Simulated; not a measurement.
# From PBE to G0W0: MoSTe/MoSTe (bilayer of trigonal-prismatic sheets), part 2 of 2

How far does one-shot GW move the PBE gap of MoSTe/MoSTe (bilayer of trigonal-prismatic sheets)?

PBE, then G0W0 on it, plane waves, PAW. Known limits of the many-body steps: not at the basis limit; coarse mesh for a sheet; no spin-orbit coupling.

So far. Step 3 (Bands along the symmetry lines): The gap is indirect, with the least direct gap 0.93 eV higher.

## Step 4: G0W0 on the 6×6×1 mesh

Now the one-shot GW correction: screening in the RPA, then the self-energy of the levels asked for. This step takes PAW set soft_1 files.

This step: G0W0 on PBE, plane waves, PAW; PAW set soft_1.

Input file input.yaml:

```yaml
crystal:
  lattice:
    - [3.3255730885, 0.0, 0.0]
    - [-1.6627865443, 2.8800307768, 0.0]
    - [0.0, 0.0, 43.7]
  atoms:
    - { symbol: Mo, position: [0.3333333333, 0.6666666667, 0.4264912392] }
    - { symbol: S, position: [0.6666666667, 0.3333333333, 0.460264441] }
    - { symbol: Te, position: [0.6666666667, 0.3333333333, 0.3827576964] }
    - { symbol: Mo, position: [0.3333333333, 0.6666666667, 0.5735087608] }
    - { symbol: S, position: [0.6666666667, 0.3333333333, 0.539735559] }
    - { symbol: Te, position: [0.6666666667, 0.3333333333, 0.6172423036] }
  periodic: [true, true, false]
kpoints:
  mp_grid: { grid: [6, 6, 1] }
hamiltonian:
  xc: pbe
  pseudopotentials: { kind: paw, paw: { folder: soft_1 } }
scf:
  occupations: { method: fixed }
  convergence: { dr2_threshold: 1.0e-10 }
gw:
  n_empty_bands: 617
  ecut_chi: 75.0
  qp_bands: [v2, c2]
  qp_kpoints: band_edges
  screening: { model: contour_deformation }
```

Launch:

```sh
$ dft run input.yaml --threads 8 --pin off --max-ram 17510MiB --backend cpu --events-out ev --progress --plain --runs-dir out
```

Numbers of over 12 decimals in the logs are rounded to 6 here.

What it wrote:

```text
[...]
Crystal: 6 atoms, lattice volume = 418.548 Å³
Basis set: ecut = 420 eV, 8295 PW (Γ)
Bands: 44, of which v1, the nominal top of the filled ones, is band 36 counted from 1 (35 counted from 0)
Symmetry: 12 space group operations
[...]
k-points: 7 of 36 (time reversal used)
[...]
SCF iter   1: F=—  HF=-25681.602456 eV  |F-HF|=—  |Δ(HF+E_count)|=         —  Δρ=3.69e-2  dr2=1.08e1  ethr=3.10e-3  ⟨swp⟩=7.4  Hψ=1585  notcnv=0  defer=35
[...]
SCF iter  14: F=-25679.331006 eV  HF=-25679.331006 eV  |F-HF|=8.73e-11  |Δ(HF+E_count)|=  1.46e-11  Δρ=9.62e-8  dr2=4.51e-11  ethr=1.00e-12  ⟨swp⟩=18.0  Hψ=2101  notcnv=0
SCF 1 converged in 14 iterations: F = -25679.331006 eV  dr2 = 4.51e-11
[...]
G₀W₀ screening: q 1/7
[... further progress lines ...]
SCF converged after 14 iterations
Free energy (F): -25679.331006 eV
[...]
Internal energy: -25679.331006 eV  (E = F + TS)
E sigma→0 (E₀):  -25679.331006 eV
Fermi energy:    -3.852060 eV
[...]
--- Band table (eV; the first three rows and the last of 7) ---
  k-point 0: bands = [... 32 lower, -5.3445, -5.3445, -4.8137, -3.8521, -1.8640 (-1.8640°), -1.8640 (-1.8640°), -1.7658 (-1.7658°), -1.7658 (-1.7658°), ... 4 higher]
  k-point 1: bands = [... 32 lower, -5.5599, -5.5584, -4.9103, -4.3214, -2.5231, -2.4280, -2.1010, -1.8871, ... 4 higher]
  k-point 2: bands = [... 32 lower, -5.5118, -5.2627, -5.2516, -5.1413, -3.0773, -2.9741, -2.5417, -2.5045, ... 4 higher]
  k-point 6: bands = [... 32 lower, -6.7119, -6.3107, -4.7539, -4.7444, -3.2366, -3.2356, -2.3753, -2.1821, ... 4 higher]
  ° read free of the cell's end (the report's vacuum.weakly_bound_levels)
--- G₀W₀: contour deformation, 7 samples at zero and on the imaginary axis and 1 off it, 36 q-points, 617 empty bands' worth ---
  eigenvalues of the whole cell's RPA ε∞ on this k-mesh (on a slab, of 1 + 4πα/V) = 1.2617, 6.2827, 6.2827; static W/v taken at q = 0 is 0.305484
  gw.qp_kpoints: band_edges: 6 of 7 stored k-points solved, in 1 pass; an edge of the gap read off the rows below is read off those points alone
    valence top: of the k-points left out ik 3 came nearest to being solved in a further pass, in band 36 (counted from 1, as in the quasiparticle table): it holds the edge there only if its correction is more favourable than any solved in that band by at least 1.038 eV; those differ by 0.119 eV
    conduction bottom: of the k-points left out ik 3 came nearest to being solved in a further pass, in band 37 (counted from 1, as in the quasiparticle table): it holds the edge there only if its correction is more favourable than any solved in that band by at least 0.557 eV; those differ by 0.179 eV
    ik  band        ε_KS         Σx   Σc(E_QP)       V_xc       Z   E_QP_lin       E_QP  E_QP is
     0    35     -4.8137   -17.9156     0.9624   -16.9539  0.7009    -4.8131    -4.8131  root
     0    36     -3.8521   -18.8310     0.7151   -18.1747  0.7140    -3.7933    -3.7932  root
     0    37     -1.8640   -13.7655    -4.0109   -18.3264  0.7039    -1.3025    -1.3141  root
     0    38     -1.8640   -13.7655    -4.0109   -18.3264  0.7039    -1.3025    -1.3141  root
     1    35     -4.9103   -18.4361     1.1704   -17.2788  0.7024    -4.8973    -4.8972  root
     1    36     -4.3214   -18.7988     1.0309   -17.8013  0.7138    -4.2880    -4.2880  root
     1    37     -2.5231   -12.8414    -3.6882   -16.9750  0.7212    -2.0712    -2.0777  root
     1    38     -2.4280   -13.0375    -3.7365   -17.2566  0.7223    -1.9375    -1.9455  root
     2    35     -5.2516   -18.6131     1.2152   -17.3577  0.7190    -5.2918    -5.2917  root
     2    36     -5.1413   -18.5322     1.3893   -17.1333  0.7046    -5.1509    -5.1509  root
     2    37     -3.0773   -13.6468    -3.7949   -17.9673  0.7156    -2.5420    -2.5517  root
     2    38     -2.9741   -13.7609    -3.8063   -18.1046  0.7146    -2.4259    -2.4367  root
     4    35     -4.9855   -18.8317     1.2196   -17.6281  0.7071    -4.9695    -4.9695  root
     4    36     -4.7396   -18.8127     1.2030   -17.6184  0.7137    -4.7308    -4.7308  root
     4    37     -3.2892   -13.3505    -3.4606   -17.2932  0.7251    -2.8004    -2.8072  root
     4    38     -3.1637   -13.7800    -3.5208   -17.8281  0.7226    -2.6279    -2.6365  root
     5    35     -4.9396   -18.2737     0.8741   -17.4293  0.7112    -4.9099    -4.9098  root
     5    36     -4.8303   -18.5172     0.8658   -17.6982  0.7117    -4.7835    -4.7835  root
     5    37     -3.0162   -14.3063    -3.7573   -18.6061  0.7102    -2.4626    -2.4738  root
     5    38     -2.9297   -14.4481    -3.7938   -18.7957  0.7078    -2.3635    -2.3759  root
     6    35     -4.7539   -18.3451     0.4700   -17.9806  0.7111    -4.6485    -4.6482  root
     6    36     -4.7444   -18.3560     0.4598   -18.0061  0.7115    -4.6348    -4.6345  root
     6    37     -3.2366   -15.6401    -3.7723   -20.0369  0.7026    -2.5990    -2.6120  root
     6    38     -3.2356   -15.6485    -3.7688   -20.0421  0.7026    -2.5978    -2.6108  root
```

Wall time 8.5 min (8 threads of Arm Neoverse V1, shared host); peak memory 13 GiB; 65 min of CPU time.

This step gave:

| Item | Value |
| --- | --- |
| bands summed | 653 |
| plane waves in the screening matrix | 643 |
| q-points in the mesh | 36 |
| G0W0 gap on the mesh | 0.9860 eV |
| k of the valence top | 0, 0, 0 |
| k of the conduction bottom | 0.1667, 0.1667, 0 |
| starting gap on the mesh | 0.5629 eV |
| Z at the valence top | 0.7140 |
| Z at the conduction bottom | 0.7251 |
| least direct G0W0 gap on the computed points | 1.924 eV |

The gap on the mesh goes from 0.56 eV to 0.99 eV, a correction of +0.42 eV. Between the two edge states, bare exchange in place of the xc potential would open the gap by 4.60 eV, and correlation takes back 4.18 eV. The start differs from the 0.52 eV found before because this mesh misses an edge.

Limits: finite bands, cutoff and mesh; coarse mesh for a sheet; no spin-orbit coupling. v1 is the top filled band, c1 the lowest empty one. The levels before and after the correction (eV, zero at the valence-band top of each column):

```csv
,conduction bottom,valence top
Kohn-Sham,0.56,0.00
G0W0,0.99,0.00
```

```csv
,level,occupation,energy (eV)
Kohn-Sham,Γ v2,2,-0.962
Kohn-Sham,Γ v1,2,0.000
Kohn-Sham,Γ c1-c2,0,1.988
Kohn-Sham,(0.167 0.167 0) v2,2,-1.133
Kohn-Sham,(0.167 0.167 0) v1,2,-0.887
Kohn-Sham,(0.167 0.167 0) c1,0,0.563
Kohn-Sham,(0.167 0.167 0) c2,0,0.688
G0W0,Γ v2,2,-1.020
G0W0,Γ v1,2,0.000
G0W0,Γ c1-c2,0,2.479
G0W0,(0.167 0.167 0) v2,2,-1.176
G0W0,(0.167 0.167 0) v1,2,-0.938
G0W0,(0.167 0.167 0) c1,0,0.986
G0W0,(0.167 0.167 0) c2,0,1.157
```

How the two edges are built up, in eV (the quasiparticle level is the starting level plus Σx plus Σc less Vxc):

```csv
run,edge,start,Σx,Σc,Vxc,Z,QP
G0W0,valence top,-3.85,-18.83,0.72,-18.17,0.71,-3.79
G0W0,conduction bottom,-3.29,-13.35,-3.46,-17.29,0.73,-2.81
```

The mesh misses an edge: the PBE gap is 0.56 eV on it and 0.52 eV over path and its own mesh together. Taking the shift of +0.42 eV as rigid gives 0.95 eV for the zone.

## Step 5: Spin-orbit coupling

The many-body steps leave out spin-orbit coupling, so its effect is taken from a two-component run, with twice the bands.

This step: DFT, PBE with spin-orbit coupling, plane waves, PAW; PAW set soft_1.

Edit input.yaml of step 4 so:

```diff
@@ -15,13 +15,22 @@
   mp_grid: { grid: [6, 6, 1] }
+  band_path:
+    path:
+      - [0.0, 0.0, 0.0]
+      - [0.5, 0.0, 0.0]
+      - [0.3333333333, 0.3333333333, 0.0]
+      - [0.2, 0.2, 0.0]
+      - [0.1666666667, 0.1666666667, 0.0]
+    npoints: 1
 hamiltonian:
   xc: pbe
-  pseudopotentials: { kind: paw, paw: { folder: soft_1 } }
+  pseudopotentials: { kind: paw_fr, paw: { folder: soft_1 } }
 scf:
-  occupations: { method: fixed }
-  convergence: { dr2_threshold: 1.0e-10 }
-gw:
-  n_empty_bands: 617
-  ecut_chi: 75.0
-  qp_bands: [v2, c2]
-  qp_kpoints: band_edges
-  screening: { model: contour_deformation }
+  occupations: { method: fermi_dirac, width: 0.02 }
+  n_extra_bands: 12
+magnetization:
+  noncollinear: true
+  spin_orbit: true
+output:
+  eigenvalues: true
+  forces: true
+  stress: true
```

What it wrote:

```text
[...]
non-collinear run that drives no moment, with spin-orbit: no starting moment large enough to seed its density (crystal.atoms[].spin), no starting occupations that ask for one, no magnetisation constraint and no magnetic field, so the semilocal B_xc is pinned to zero
Crystal: 6 atoms, lattice volume = 418.548 Å³
Basis set: ecut = 420 eV, 8295 PW (Γ), exchange–correlation on 48×48×600 points (8 copies of the dense FFT grid, shifted against one another)
Bands: 84, of which v1, the nominal top of the filled ones, is band 72 counted from 1 (71 counted from 0)
Symmetry: 12 space group operations + 12 with time reversal
[...]
k-points: 7 of 36 (time reversal used)
Projection manifold: j_resolved (fully-relativistic pseudo-atomic orbitals)
[...]
SCF iter   1: F=—  HF=-25689.369067 eV  |F-HF|=—  |Δ(HF+E_count)|=         —  Δρ=3.71e-2  dr2=1.08e1  dr2_m=0.00e0 (ungated)  ethr=3.10e-3  |M|=0.00e0 ∫|m|=0.00e0 μB  |m|>n=0.0e0 m-floor=0.0e0 τ_xc=0.0e0  β_m=0.30  ⟨swp⟩=11.9  Hψ=4060  notcnv=0
[...]
spin=Noncollinear: Resta preconditioning applied to the charge; magnetization (m_x, m_y, m_z) channels mix plain (no charge-response kernel on spin).
SCF iter   2: F=—  HF=-25687.462560 eV  |F-HF|=—  |Δ(HF+E_count)|=    1.91e0  Δρ=1.51e-2  dr2=1.41e0  dr2_m=0.00e0 (ungated)  ethr=3.10e-3  |M|=0.00e0 ∫|m|=0.00e0 μB  |m|>n=0.0e0 m-floor=0.0e0 τ_xc=0.0e0  β_m=0.33  ⟨swp⟩=4.0  Hψ=1306  notcnv=0  defer=34
[...]
site 2: m = (+0.0000, +0.0000, +0.0000) μB, |m| = 0.0000 μB  (R = 1.12 Å)
  site 3: m = (+0.0000, +0.0000, +0.0000) μB, |m| = 0.0000 μB  (R = 1.00 Å)
  site 4: m = (+0.0000, +0.0000, +0.0000) μB, |m| = 0.0000 μB  (R = 1.00 Å)
  site 5: m = (+0.0000, +0.0000, +0.0000) μB, |m| = 0.0000 μB  (R = 1.12 Å)
Free energy (F): -25687.093860 eV
[...]
Internal energy: -25687.093860 eV  (E = F + TS)
E sigma→0 (E₀):  -25687.093860 eV
Entropy (-TS):   -0.000000 eV (-0.000 meV/atom)
Fermi energy:    -3.581788 eV
[...]
--- Forces (eV/Å), atoms counted from 1 ---
  atom   1  Mo    -0.00000000     0.00000000    -0.02347088
  atom   2  S      0.00000000    -0.00000000     0.02236294
  atom   3  Te    -0.00000000    -0.00000000    -0.16012861
  atom   4  Mo    -0.00000000     0.00000000     0.02347088
  atom   5  S      0.00000000    -0.00000000    -0.02236294
  atom   6  Te    -0.00000000    -0.00000000     0.16012861
  max |Σ_I F_I| component: 3.01e-17 eV/Å
--- 2D stress c σ (N/m, compression-positive) ---
        4.212890       0.000000       0.000000
        0.000000       4.212890       0.000000
        0.000000       0.000000       0.000000
  P = ½ c Tr σ = 4.2129 N/m
--- Band table (eV; the first three rows and the last of 7) ---
  k-point 0: bands = [... 68 lower, -4.7933, -4.7933, -3.8406, -3.8406, -1.8789 (-1.8789°), -1.8789 (-1.8789°), -1.8352 (-1.8352°), -1.8352 (-1.8352°), ... 8 higher]
  k-point 1: bands = [... 68 lower, -4.8986, -4.8986, -4.3113, -4.3113, -2.5381, -2.5381, -2.4521, -2.4521, ... 8 higher]
  k-point 2: bands = [... 68 lower, -5.2143, -5.2143, -5.1214, -5.1214, -3.0683, -3.0683, -2.9566, -2.9566, ... 8 higher]
  k-point 6: bands = [... 68 lower, -4.8297, -4.8227, -4.6467, -4.6365, -3.2402, -3.2401, -3.2135, -3.2128, ... 8 higher]
  ° read free of the cell's end (the report's vacuum.weakly_bound_levels)
[key lines of the parts left out:]
SCF converged after 11 iterations
Magnetization: |M| = 0.0000 μB,  M = (+0.0000, +0.0000, +0.0000) μB
```

It took 25 s on 8 threads; peak memory 3.6 GiB; 3.2 min of CPU time.

Numbers from this step:

```
gap                             : 0.5229 eV
valence top at                  : Γ
conduction bottom at            : k = (0.200, 0.200, 0.000)
least direct gap                : 1.388 eV
cell height                     : 43.7 Å
thickness between outer atoms   : 10.25 Å
ionisation potential (top face) : 3.841 eV
electron affinity (top face)    : 3.318 eV
```

The gap is that of PBE.

With spin-orbit coupling the PBE gap goes from 0.523 eV to 0.523 eV, a change of +0.0002 eV, read at the same corners and edge points and on the mesh. Added to the G0W0 gap, 0.946 eV (0.986 eV on the mesh, less 0.040 eV for edges off it), it gives 0.946 eV.

## Step 6: Outcome

| Property | Result |
| --- | --- |
| PBE gap | 0.52 eV, indirect |
| G0W0 gap on the mesh | 0.99 eV, from k = Γ to k = (0.167, 0.167, 0.000) |
| G0W0 gap over the zone (rigid shift) | 0.95 eV |
| with the spin-orbit change | 0.95 eV |
| GW settings | 6×6×1 mesh, 617 empty bands, screening to 75 eV, PAW set soft_1 files |
| known limits | not at the basis limit; coarse mesh for a sheet |

In words: G0W0 changes the gap by +0.42 eV, from 0.56 eV to 0.99 eV on the mesh: the valence edge shifts by +0.06 eV and the conduction edge by +0.48 eV on the run's own scale; in a sheet such absolute shifts are far from their band limit. Z is 0.71 and 0.73 at the edges, as usual for well-defined quasiparticles. The GW step took 8.5 min, about 76 times the 6.7 s of the PBE step. The run is at finite bands, cutoff and mesh; with a second rung (285 bands and 41 eV gave 0.94 eV, 653 bands and 75 eV 0.99 eV), a line in one over the bands estimates the limit at 1.02 eV on this mesh. The mesh in the plane is coarse for a sheet; gap and any exciton binding can still move on denser ones.

[Paths, hosts, dates, memory and timing lines, banners, echoed tables and standing remarks are left out of the program output.]

[Logs are printed without paths, hosts, clocks, repeated set-up lines and the standing remarks that a program may print on its own settings, such as how far it seeks lower states.]

[Runs of the session that timed out or met a known fault of the program may be left out.]

[Cells called generated may have been cut or substituted from an entry of the Crystallography Open Database or the Materials Project.]

[Hosts, paths, dates, database ids (printed as entryN), source tags and the programs' standing remarks are cut or masked in the printed files.]
